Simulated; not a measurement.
# Electron–phonon scattering in Si2Mo (I4/mmm)

How good a conductor is Si2Mo (I4/mmm) when only phonons scatter, and how much computing does the answer need?

Program: an electronic-structure code. Level of theory: DFT PBE, scalar-relativistic, plane waves, PAW; PAW set soft_1. Results are calculated unless marked as measured.

### 1. The structure

It takes space group I4/mmm (No. 139, tetragonal). Conventional cell: a = 3.200 Å, b = 3.200 Å, c = 7.861 Å, α = 90.00°, β = 90.00°, γ = 90.00°. Nearest to Si lie 5 Si at 2.61 to 2.63 Å and 5 Mo at 2.62 Å. Nearest to Mo lie 10 Si at 2.62 Å. Farther neighbours are not listed.

### 2. Relaxation

The structure is brought to rest under this functional.

input.yaml

```yaml
crystal:
  lattice:
    - [-1.6, 1.6, 3.9305]
    - [1.6, -1.6, 3.9305]
    - [1.6, 1.6, -3.9305]
  atoms:
    - { symbol: Si, position: [0.333, 0.333, 0.0] }
    - { symbol: Si, position: [0.667, 0.667, 0.0] }
    - { symbol: Mo, position: [0.0, 0.0, 0.0] }
kpoints:
  mp_grid: { grid: [12, 12, 12] }
hamiltonian:
  xc: pbe
  pseudopotentials: { kind: paw, paw: { folder: soft_1 } }
scf:
  occupations: { method: gaussian, width: 0.1 }
output:
  forces: true
  stress: true
  eigenvalues: true
relax:
  adjacent_minimum: "off"
  f_tol: 0.005
  max_steps: 80
  cell: { stress_tol: 0.05 }
```

On the command line:

```sh
$ dft run input.yaml --threads 16 --pin off --max-ram 92160MiB --backend cuda --events-out ev --progress --plain --runs-dir out --max-vram 78GiB
```

Numbers of over 12 decimals in the logs are rounded to 6 here.

The program printed:

```text
basis.fft_grid_basis auto: the FFT boxes are laid along the combinations [[1, 0, 1], [0, 1, 1], [0, 0, 1]] of the cell's own vectors, 3.200, 3.200 and 4.535 Å long. The dense box has 24×24×32 points. Along the cell's own vectors, as sized, it would have 32×32×32, 1.78 times as many. Of the 16 symmetry operations that the crystal satisfies within crystal.symmetry.tolerance (time reversal apart; of a slab, those that k [...]
Engine: dft, aarch64-unknown-linux-gnu
Pseudopotentials: kind: paw
Pseudopotential: Si, paw, valence charge 4, recommended cutoff 420 eV (normal), soft_1/Si.paw
Pseudopotential: Mo, paw, valence charge 14, recommended cutoff 420 eV (normal), soft_1/Mo.paw
Functional definition: PBE
  parameter kappa = 0.804
  parameter beta = 0.066725
  exchange = pbe_x(kappa = kappa, mu = beta*pi^2/3)
  correlation = pbe_c(beta = beta)
[...]
Crystal: 3 atoms, lattice volume = 40.248 Å³
Basis set: ecut = 420 eV, 769 PW (Γ), FFT grids on a1+a3, a2+a3, a3, exchange–correlation on 48×48×64 points (8 copies of the dense FFT grid, shifted against one another)
Bands: 15, of which v1, the nominal top of the filled ones, is band 11 counted from 1 (10 counted from 0)
Symmetry: 16 space group operations
Space group: I4/mmm (ITA 139), of the structure as read, at distance tolerance 3.4e-5 Å
k-points: 163 of 1728
Non-local potential: Si, projectors of the file, l = 0: 2, l = 1: 2, l = 2: 1
Non-local potential: Mo, projectors of the file, l = 0: 3, l = 1: 2, l = 2: 2, l = 3: 1
PAW form: soft (Blöchl's): semilocal exchange-correlation on the pseudo side does not see the compensation charge
PAW one-centre angular grid: Si, 110 points (default); XC on 64 Gauss nodes
PAW one-centre angular grid: Mo, 590 points (default); XC on 64 Gauss nodes
Initial density: superposition of atomic densities (chi_scale 0.1, normalization cell, long waves kept (reshape's long-wave potential 0.00 eV rms))
Initial wavefunctions: pseudopotential atomic-orbital guess
[...]
Functional: x = pbe(κ = 0.804, μ = 0.219515), c = pbe(β = 0.066725)
SCF iter   1: F=—  HF=-6230.386473 eV  |F-HF|=—  |Δ(HF+E_count)|=         —  Δρ=9.30e-2  dr2=5.38e0  ethr=3.10e-3  ⟨swp⟩=5.6  Hψ=13801  notcnv=0
preconditioner: auto → Kerker (q_TF=auto, 2.467 Å⁻¹)  [metal: Δε(μ)=0.047 eV  Ē_g=8.108 eV  σ=0.100 eV  W_gap=0.26  n_scr=10 (ndim 8)  ℏωp=21.9 eV  f_vac=0.000  D(μ)=0.61/eV (n_scr^D=2)]
SCF iter   2: F=—  HF=-6229.204265 eV  |F-HF|=—  |Δ(HF+E_count)|=    1.18e0  Δρ=3.08e-2  dr2=2.82e-1  ethr=3.10e-3  ⟨swp⟩=2.5  Hψ=6147  notcnv=0
preconditioner: auto → none  [insulator: Δε(μ)=0.123 eV  Ē_g=7.789 eV  σ=0.100 eV  W_gap=0.61  n_scr=10 (ndim 8)  ℏωp=21.9 eV  f_vac=0.000  D(μ)=0.24/eV (n_scr^D=0)  ε∞_Penn≈8.9]
SCF iter   3: F=—  HF=-6229.151070 eV  |F-HF|=—  |Δ(HF+E_count)|=   5.32e-2  Δρ=1.06e-2  dr2=2.31e-2  ethr=1.28e-3  ⟨swp⟩=2.5  Hψ=4233  notcnv=0
[...]
SCF iter   7: F=-6229.152340 eV  HF=-6229.152340 eV  |F-HF|=3.01e-8  |Δ(HF+E_count)|=   1.33e-7  Δρ=8.85e-6  dr2=4.01e-8  ethr=4.55e-10  ⟨swp⟩=3.5  Hψ=12294  notcnv=0
SCF 1 converged in 7 iterations: F = -6229.152340 eV  dr2 = 4.01e-8
  greatest PAW one-centre occupation: 0.999 electrons in one spin orbital (limit 2), on the Mo atom at site 2 (counted from 0), in its partial waves of l = 0
relax step   1: F+E_penalty+E_count = -6229.15233978 eV  Δ(F+E_penalty+E_count) = +0.000e0 eV  max|allowed force component| = 2.783e-1 eV/Å  Δτ_max = 0.0000 Å  P = +2.255 GPa  Ω = 40.248 Å³  (7 SCF iters, dr2 threshold 1.00e-7 eV, accepted)
[...]
Crystal: 3 atoms, lattice volume = 40.816 Å³
Basis set: ecut = 420 eV, 793 PW (Γ), FFT grids on a1+a3, a2+a3, a3, exchange–correlation on 48×48×64 points (8 copies of the dense FFT grid, shifted against one another)
[...]
iter 1 solved again at ethr=4.68e-6 eV; its pass at ethr=3.10e-3 eV (dr2=1.03e-3 eV) is discarded
[...]
SCF iter   5: F=-6229.159851 eV  HF=-6229.159851 eV  |F-HF|=1.11e-8  |Δ(HF+E_count)|=   1.32e-7  Δρ=6.15e-6  dr2=1.59e-8  ethr=1.36e-9  ⟨swp⟩=5.0  Hψ=10789  notcnv=0
SCF 2 converged in 5 iterations: F = -6229.159851 eV  dr2 = 1.59e-8
relax step   2: F+E_penalty+E_count = -6229.15985115 eV  Δ(F+E_penalty+E_count) = -7.511e-3 eV  max|allowed force component| = 8.331e-2 eV/Å  Δτ_max = 0.0119 Å  P = -0.413 GPa  Ω = 40.816 Å³  energy of the carried Pulay correction = -7.870e-5 eV  (5 SCF iters, dr2 threshold 3.00e-7 eV, accepted)
[...]
Crystal: 3 atoms, lattice volume = 40.760 Å³
[...]
iter 1 solved again at ethr=6.45e-7 eV; its pass at ethr=3.10e-3 eV (dr2=1.42e-4 eV) is discarded
[...]
SCF iter   4: F=-6229.160533 eV  HF=-6229.160533 eV  |F-HF|=4.78e-8  |Δ(HF+E_count)|=   2.21e-6  Δρ=1.77e-5  dr2=9.93e-8  ethr=1.36e-9  ⟨swp⟩=4.1  Hψ=12163  notcnv=0
SCF 3 converged in 4 iterations: F = -6229.160533 eV  dr2 = 9.93e-8
relax step   3: F+E_penalty+E_count = -6229.16053277 eV  Δ(F+E_penalty+E_count) = -6.816e-4 eV  max|allowed force component| = 1.984e-2 eV/Å  Δτ_max = 0.0034 Å  P = -0.117 GPa  Ω = 40.760 Å³  energy of the carried Pulay correction = -7.096e-5 eV  (4 SCF iters, dr2 threshold 3.00e-7 eV, accepted)
[...]
relax step   4: F+E_penalty+E_count = -6229.16056437 eV  Δ(F+E_penalty+E_count) = -3.160e-5 eV  max|allowed force component| = 3.046e-4 eV/Å  Δτ_max = 0.0010 Å  P = +0.005 GPa  Ω = 40.739 Å³  energy of the carried Pulay correction = -6.807e-5 eV  (4 SCF iters, dr2 threshold 4.66e-8 eV, accepted)
[...]
iter 1 solved again at ethr=3.26e-8 eV; its pass at ethr=3.10e-3 eV (dr2=7.16e-6 eV) is discarded
SCF iter   1: F=—  HF=-6229.160627 eV  |F-HF|=—  |Δ(HF+E_count)|=         —  Δρ=5.52e-5  dr2=4.44e-8  ethr=3.26e-8  ⟨swp⟩=3.1  Hψ=20922  notcnv=0
[...]
SCF iter   2: F=—  HF=-6229.160628 eV  |F-HF|=—  |Δ(HF+E_count)|=   1.45e-6  Δρ=2.80e-5  dr2=1.18e-8  ethr=2.02e-10  ⟨swp⟩=2.8  Hψ=4508  notcnv=0
SCF iter   3: F=—  HF=-6229.160629 eV  |F-HF|=—  |Δ(HF+E_count)|=   5.29e-7  Δρ=7.72e-7  dr2=1.58e-10  ethr=5.37e-11  ⟨swp⟩=2.6  Hψ=3613  notcnv=0
SCF iter   4: F=—  HF=-6229.160629 eV  |F-HF|=—  |Δ(HF+E_count)|=  2.36e-11  Δρ=3.09e-7  dr2=3.04e-11  ethr=1.00e-12  ⟨swp⟩=5.7  Hψ=11877  notcnv=0
SCF iter   5: F=-6229.160629 eV  HF=-6229.160629 eV  |F-HF|=3.64e-12  |Δ(HF+E_count)|=  1.82e-11  Δρ=8.61e-8  dr2=3.35e-12  ethr=1.00e-12  ⟨swp⟩=5.0  Hψ=9370  notcnv=0
SCF 5 converged in 5 iterations: F = -6229.160629 eV  dr2 = 3.35e-12
relax step   5: F+E_penalty+E_count = -6229.16062862 eV  Δ(F+E_penalty+E_count) = -6.425e-5 eV  max|allowed force component| = 3.052e-4 eV/Å  Δτ_max = 0.0000 Å  P = +0.003 GPa  Ω = 40.739 Å³  stress off target by 5.33e-3 GPa  SCF on the basis re-selected at this cell (its energy is not comparable with the rows above)  (5 SCF iters)
basis re-selected at this cell: Δ(F+E_penalty+E_count) = -6.425e-5 eV, ΔP = -0.002 GPa vs the last step (what re-selecting the basis moved, of the pressure what is left beyond the Pulay correction that the steps carried, after the strain that the cell walked since its last selection, with what the two solves' SCF thresholds leave and, on support functions, any second-order correction that the steps lacked; it is no m [...]
SCF converged after 5 iterations
Free energy (F): -6229.160629 eV
Harris-Foulkes:  -6229.160629 eV  (|F-HF|=3.64e-12)
Internal energy: -6229.158890 eV  (E = F + TS)
E sigma→0 (E₀):  -6229.159759 eV
Entropy (-TS):   -0.001739 eV (-0.580 meV/atom)
Fermi energy:    15.709092 eV
--- Per-component energies (eV) ---
  E_band       = -51.596568
  E_kinetic    = 510.982010
  E_local      = -1138.354128  (includes V_loc(G=0)·N_el)
  E_nonlocal   = 192.326631
  E_hartree    = 433.409354
  E_xc         = -292.888788
  E_vxc        = -320.416476  (∫ρ·V_xc dr)
  E_paw        = -4234.987634  (= ΣΔE_a)
  E_vpaw       = -162.953495  (= ΣTr[D̂ρ^β])
  E_aug_tail   = 0.000123  (compensation charges beyond the density's cutoff)
  E_ewald      = -1699.646458
  E_smearing   = -0.001739  (= −TS)
  E_closure    = 0.000000  (closes the sum)
  Σ components = -6229.160629   (vs F -6229.160629, Δ=0.00e0)
--- Forces (eV/Å), atoms counted from 1 ---
  atom   1  Si     0.00000000     0.00000000    -0.00030519
  atom   2  Si     0.00000000     0.00000000     0.00030519
  atom   3  Mo    -0.00000000     0.00000000     0.00000000
  max |Σ_I F_I| component: 6.94e-18 eV/Å
--- Stress (GPa, compression-positive) ---
        0.002001       0.000000       0.000000
        0.000000       0.002001       0.000000
        0.000000       0.000000       0.005330
  P = ⅓ Tr σ = 0.0031 GPa (0.031 kbar)
--- Band table (eV; the first three rows and the last of 163) ---
  k-point 0: bands = [... 7 lower, 12.7333, 13.1379, 13.1379, 16.0797, 18.7970, 18.9718, 19.1952, 19.1952]
  k-point 1: bands = [... 7 lower, 12.6294, 12.7898, 13.8390, 15.3180, 18.2196, 18.9985, 19.2777, 19.2916]
  k-point 2: bands = [... 7 lower, 11.5973, 12.9741, 13.8739, 14.4029, 17.8906, 19.0265, 19.4401, 19.4480]
  k-point 162: bands = [... 7 lower, 13.5737, 15.1540, 15.1540, 15.2385, 15.2385, 16.2098, 20.4114, 20.7079]
--- Relaxed structure (4 steps of the walk, 4 accepted, 1 SCFs on fresh bases) ---
  F+E_penalty+E_count = -6229.16062862 eV   max|allowed force component| = 3.052e-4 eV/Å   (the final SCF, on the basis selected at the relaxed cell)
  cell:  # Å, volume = 40.7393 Å³
    - [-1.608425, 1.608425, 3.936873]
    - [1.608425, -1.608425, 3.936873]
    - [1.608425, 1.608425, -3.936873]
  atoms:
    - { symbol: Si, position: [0.335087, 0.335087, 0] }
    - { symbol: Si, position: [0.664913, 0.664913, 0] }
    - { symbol: Mo, position: [0, 0, 0] }
```

Elapsed: 3.8 s, on 1 × NVIDIA GB200 with 16 threads of Arm Neoverse V2, shared host; peak memory 1.1 GiB; 16 s of CPU time.

The steps of the relaxation:

| step | energy less that of the first step (eV) | largest force component (eV/Å) | pressure (GPa) | volume (Å³) |
| --- | --- | --- | --- | --- |
| 1 | 0.0000 | 0.2783 | 2.26 | 40.25 |
| 2 | -0.0075 | 0.0833 | -0.41 | 40.82 |
| 3 | -0.0082 | 0.0198 | -0.12 | 40.76 |
| 4 | -0.0082 | 0.0003 | 0.00 | 40.74 |
| 5* | -0.0083 | 0.0003 | 0.00 | 40.74 |

Relaxation steps marked * repeat the geometry before them on a plane-wave basis chosen anew for their cell, so energy and pressure can jump there.

The run keeps the 16 symmetry operations that it works with, so distortions that break them were not tested.

| conventional cell, symmetrised | before | after | change |
| --- | --- | --- | --- |
| a (Å) | 3.200 | 3.217 | +0.5 % |
| b (Å) | 3.200 | 3.217 | +0.5 % |
| c (Å) | 7.861 | 7.874 | +0.2 % |
| volume (Å³/atom) | 13.42 | 13.58 | +1.2 % |

The atoms that moved most (Å, as changes of fractional coordinates times the final cell):

| atom | dx | dy | dz | length |
| --- | --- | --- | --- | --- |
| Si2 | 0.000 | 0.000 | -0.016 | 0.016 |
| Si1 | 0.000 | 0.000 | 0.016 | 0.016 |

The relaxed structure:

```cif
data_structure
_symmetry_space_group_name_H-M 'P 1'
_symmetry_Int_Tables_number 1
_cell_length_a 4.5468
_cell_length_b 4.5468
_cell_length_c 4.5468
_cell_angle_alpha 138.566
_cell_angle_beta 138.566
_cell_angle_gamma 60.037
_cell_volume 40.74
loop_
_atom_site_label
_atom_site_type_symbol
_atom_site_fract_x
_atom_site_fract_y
_atom_site_fract_z
_atom_site_occupancy
Si1 Si 0.33509 0.33509 0.00000 1
Si2 Si 0.66491 0.66491 0.00000 1
Mo3 Mo 0.00000 0.00000 0.00000 1
```

This step gave:

```yaml
pressure: 0.003111 GPa
volume_per_atom: 13.58 Å³/atom
metallic_on_mesh: yes
gap_on_the_k_mesh: 0 eV
```

The largest force is now 3.1e-4 eV/Å and the largest stress component 0.0053 GPa.

### 3. Relaxing tightly for phonons

Residual forces and stress shift phonon frequencies, so the cell is relaxed again, with tight thresholds and the mesh and smearing of this input.

input.yaml, the sections that differ from step 2:

```yaml
crystal:
  lattice:
    - [-1.6084254836, 1.6084254836, 3.9368725977]
    - [1.6084254836, -1.6084254836, 3.9368725977]
    - [1.6084254836, 1.6084254836, -3.9368725977]
  atoms:
    - { symbol: Si, position: [0.3350873268, 0.3350873268, 0.0] }
    - { symbol: Si, position: [0.6649126732, 0.6649126732, 0.0] }
    - { symbol: Mo, position: [0.0, 0.0, 0.0] }
scf:
  occupations: { method: methfessel_paxton, width: 0.2 }
relax:
  adjacent_minimum: "off"
  f_tol: 0.001
  max_steps: 60
  cell: { stress_tol: 0.01 }
# kpoints, hamiltonian, output: as in step 2
```

The program printed:

```text
[the first part of the log is left out]
  E_vxc        = -320.417698  (∫ρ·V_xc dr)
  E_paw        = -4234.988285  (= ΣΔE_a)
  E_vpaw       = -162.954525  (= ΣTr[D̂ρ^β])
  E_aug_tail   = 0.000123  (compensation charges beyond the density's cutoff)
  E_ewald      = -1699.634361
  E_smearing   = 0.000035  (= −TS)
  E_closure    = -0.000000  (closes the sum)
  Σ components = -6229.160077   (vs F -6229.160077, Δ=0.00e0)
--- Forces (eV/Å), atoms counted from 1 ---
  atom   1  Si     0.00000000     0.00000000     0.00026380
[...]
0.000000      -0.000008       0.000000
        0.000000       0.000000       0.003189
  P = ⅓ Tr σ = 0.0011 GPa (0.011 kbar)
--- Band table (eV; the first three rows and the last of 163) ---
[...]
--- Relaxed structure (3 steps of the walk, 3 accepted, 1 SCFs on fresh bases) ---
[...]
cell:  # Å, volume = 40.7396 Å³
    - [-1.608510, 1.608510, 3.936492]
    - [1.608510, -1.608510, 3.936492]
    - [1.608510, 1.608510, -3.936492]
  atoms:
    - { symbol: Si, position: [0.335118, 0.335118, 0] }
    - { symbol: Si, position: [0.664882, 0.664882, 0] }
    - { symbol: Mo, position: [0, 0, 0] }
```

The job ended after 3 s (1 × NVIDIA GB200 with 16 threads; peak memory 1.1 GiB; 13 s of CPU time).

Little changed from the start: no atom moved by 0.005 Å and no cell edge by 0.1 %.

This step gave:

```
pressure : 0.001058 GPa
```

The largest force is now 2.6e-4 eV/Å and the largest stress component 0.0032 GPa, small enough for phonons.

(Continued in part 2 of 2.)

[Logs are printed without paths, hosts, clocks, repeated set-up lines and the standing remarks that a program may print on its own settings, such as how far it seeks lower states.]

[Hosts, paths, dates, database ids (printed as entryN), source tags and the programs' standing remarks are cut or masked in the printed files.]
